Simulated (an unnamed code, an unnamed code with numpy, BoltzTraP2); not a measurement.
# KLiBr2 (invented, alpha-NaFeO2 type): deformation potentials from strained cells, part 2 of 2

Aim: how do the band edges of KLiBr2 (invented, alpha-NaFeO2 type) move and split under small strains? The cell was relaxed beforehand at this level; its volume lies 3.8 % under that of the starting entry.

unnamed code; DFT PBEsol, scalar-relativistic, plane waves, PAW.

So far. Step 5 (Strained cell: uniform, -0.5 %): The pressure is 0.33 GPa.

## Step 8: Strained cell: along z, +0.5 %

A stretch along z gives the potentials and stresses for that axis.

The cell differs from the one that the last finished run ended in (a 7.511 → 7.548 Å, b 7.511 → 7.548 Å, c 7.514 → 7.548 Å).

The input, input.yaml:

```yaml
crystal:
  lattice:
    - [2.0831389144, 1.2027006433, 7.1545520603]
    - [-2.0831389144, 1.2027006433, 7.1545520603]
    - [0.0, -2.4054017956, 7.1545519739]
  atoms:
    - { symbol: Li, position: [1.0, 0.0, 0.0] }
    - { symbol: K, position: [0.5, 0.5, 0.5] }
    - { symbol: Br, position: [0.2649708044, 0.2649708044, 0.2649708044] }
    - { symbol: Br, position: [0.7350291956, 0.7350291956, 0.7350291956] }
kpoints:
  mp_grid: { grid: [6, 6, 6] }
hamiltonian:
  xc: pbesol
scf:
  occupations: { method: gaussian, width: 0.01 }
  n_extra_bands: 7
output:
  forces: true
  stress: true
  eigenvalues: true
  eigenstates: { kpoints: [[0.0, 0.0, 0.0], [0.0, 0.0, 0.0]] }
  write_potential: true
  volumetric_format: npy
relax:
  adjacent_minimum: "off"
  f_tol: 0.002
  max_steps: 30
```

Command:

```
$ dft run input.yaml --threads 2 --pin off --max-ram 5120MiB --backend cpu --events-out ev --progress --plain --runs-dir out
```

Numbers of over 12 decimals in the logs are rounded to 6 here.

The program printed:

```text
[...]
Crystal: 4 atoms, lattice volume = 107.550 Å³
Basis set: ecut = 420 eV, 2081 PW (Γ), FFT grids on a1−a2, a2, −a2+a3, exchange–correlation on 60×108×60 points (8 copies of the dense FFT grid, shifted against one another)
Bands: 20, of which v1, the nominal top of the filled ones, is band 13 counted from 1 (12 counted from 0)
Symmetry: 12 space group operations
[...]
--- Relaxed structure (2 steps of the walk, 2 accepted, 0 SCFs on fresh bases) ---
  F+E_penalty+E_count = -7198.38309237 eV   max|allowed force component| = 1.113e-3 eV/Å
  atoms:
    - { symbol: Li, position: [1.0, 5.551115123125783e-17, 0.0] }
    - { symbol: K, position: [0.500000, 0.500000, 0.5] }
    - { symbol: Br, position: [0.264926, 0.264926, 0.264926] }
    - { symbol: Br, position: [0.735074, 0.735074, 0.735074] }
[key lines of the parts left out:]
SCF converged after 4 iterations
Free energy (F): -7198.383092 eV
Fermi energy:    4.007616 eV
P = ⅓ Tr σ = -0.1181 GPa (-1.181 kbar)
```

It took 1.6 s on 2 threads of AMD EPYC 9R45, shared host; peak memory 0.47 GiB; 2.9 s of CPU time.

From the run's Fermi level; bands 1 to 13 are filled. Levels at the listed points:

```csv
k1,k2,k3,band 11 (eV),band 12 (eV),band 13 (eV),band 14 (eV),band 15 (eV),band 16 (eV)
0,0,0,-2.174,-2.159,-2.159,2.159,3.691,4.856
0,0,0,-2.174,-2.159,-2.159,2.159,3.691,4.856
```

## Step 9: Strained cell: along z, -0.5 %

The same strain reversed: the difference of the two runs gives the linear term.

The cell differs from the one that the last finished run ended in (a 7.548 → 7.481 Å, b 7.548 → 7.481 Å, c 7.548 → 7.481 Å, α 32.0 → 32.3°, β 32.0 → 32.3°, γ 32.0 → 32.3°).

Changes to input.yaml since step 8:

```diff
@@ -2,5 +2,5 @@
   lattice:
-    - [2.0831389144, 1.2027006433, 7.1545520603]
-    - [-2.0831389144, 1.2027006433, 7.1545520603]
-    - [0.0, -2.4054017956, 7.1545519739]
+    - [2.0831389144, 1.2027006433, 7.0833624876]
+    - [-2.0831389144, 1.2027006433, 7.0833624876]
+    - [0.0, -2.4054017956, 7.083362402]
   atoms:
```

The program printed:

```text
[...]
Crystal: 4 atoms, lattice volume = 106.480 Å³
Basis set: ecut = 420 eV, 2063 PW (Γ), FFT grids on a1−a2, a2, −a2+a3, exchange–correlation on 60×108×60 points (8 copies of the dense FFT grid, shifted against one another)
Bands: 20, of which v1, the nominal top of the filled ones, is band 13 counted from 1 (12 counted from 0)
Symmetry: 12 space group operations
[...]
--- Relaxed structure (2 steps of the walk, 2 accepted, 0 SCFs on fresh bases) ---
  F+E_penalty+E_count = -7198.38309685 eV   max|allowed force component| = 1.351e-3 eV/Å
  atoms:
    - { symbol: Li, position: [1.0, -5.551115123125783e-17, -5.551115123125783e-17] }
    - { symbol: K, position: [0.500000, 0.500000, 0.500000] }
    - { symbol: Br, position: [0.265018, 0.265018, 0.265018] }
    - { symbol: Br, position: [0.734982, 0.734982, 0.734982] }
[key lines of the parts left out:]
SCF converged after 4 iterations
Free energy (F): -7198.383097 eV
Fermi energy:    4.110448 eV
P = ⅓ Tr σ = 0.1194 GPa (1.194 kbar)
```

Wall time 1.5 s (2 threads); peak memory 0.46 GiB.

From the run's Fermi level; bands 1 to 13 are filled. Levels at the listed points:

```csv
k1,k2,k3,band 11 (eV),band 12 (eV),band 13 (eV),band 14 (eV),band 15 (eV),band 16 (eV)
0,0,0,-2.199,-2.199,-2.174,2.174,3.655,4.883
0,0,0,-2.199,-2.199,-2.174,2.174,3.655,4.883
```

## Step 10: Deformation potentials

Levels of different cells share no zero. Differences between bands need none; single edges are taken against a deep semicore band.

This step: DFT PBEsol, scalar-relativistic, plane waves, PAW (unnamed code with numpy post-processing).

This step gave:

```yaml
modulus_for_uniform_scaling_voigt: 21.1 GPa
conduction_volume_potential: -0.489 eV, from the deepest semicore band
valence_volume_potential: 2.177 eV, from the deepest semicore band
longitudinal_constants: 27.9, 27.9, 41.4 GPa, along x, y and z of the run's Cartesian frame, ions relaxed
bulk_modulus: 20.6 GPa
volume_deformation_potential_of_the_gap: -2.667 eV, dE_gap/dlnV
```

Central differences at +-0.005; hydro per unit volume strain; mean over a degenerate set; potential at the nuclei: smooth potential under a Gaussian of 0.2 Å, mean over atoms; neither reference gives absolute potentials; axial rows are left out, since a level close to the edge can cross it under strain. Deformation, by row:

```csv
strain,band,point,kx (Å⁻¹),ky (Å⁻¹),kz (Å⁻¹),"dE/d(strain), from the electrostatic potential at the nuclei (eV)",the same from the deepest semicore band (eV),lowest branch less the mean (eV),highest branch less the mean (eV)
hydro,conduction,Γ,0,0,0,-,-0.489,-,-
hydro,valence,Γ,0,0,0,-,2.177,-,-
```

One per cent more volume, by uniform scaling, moves the gap of 4.34 eV by -27 meV.

## Step 11: Summary of results

```
modulus for uniform scaling (Voigt)     : 21.1 GPa
conduction volume potential             : -0.489 eV, from the deepest semicore band
valence volume potential                : 2.177 eV, from the deepest semicore band
longitudinal constants                  : 27.9, 27.9, 41.4 GPa, along x, y and z of the run's Cartesian frame, ions relaxed
bulk modulus                            : 20.6 GPa
volume deformation potential of the gap : -2.667 eV, dE_gap/dlnV
```

The gap changes by -2.67 eV per unit of uniform volume strain; no pressure coefficient is given, since the simple scheme used here fails for monoclinic and triclinic cells, for very soft cells and where levels near the edge can cross. Uniform shrinking of the cell opens the gap. Differences between bands need no reference. Shifts of a single edge depend on the reference, and the one used here is not absolute. Spin–orbit coupling is left out, which can shift and split bands of the heavier elements. The structure was built on a prototype and is not known to exist; its stability against other structures was not tested.

[Launcher and loader lines and one remark on files are left out of these logs.]

[Logs are printed without paths, hosts, clocks, repeated set-up lines and the standing remarks that a program may print on its own settings, such as how far it seeks lower states.]

[Hosts, paths, dates, database ids (printed as entryN), source tags and the programs' standing remarks are cut or masked in the printed files.]
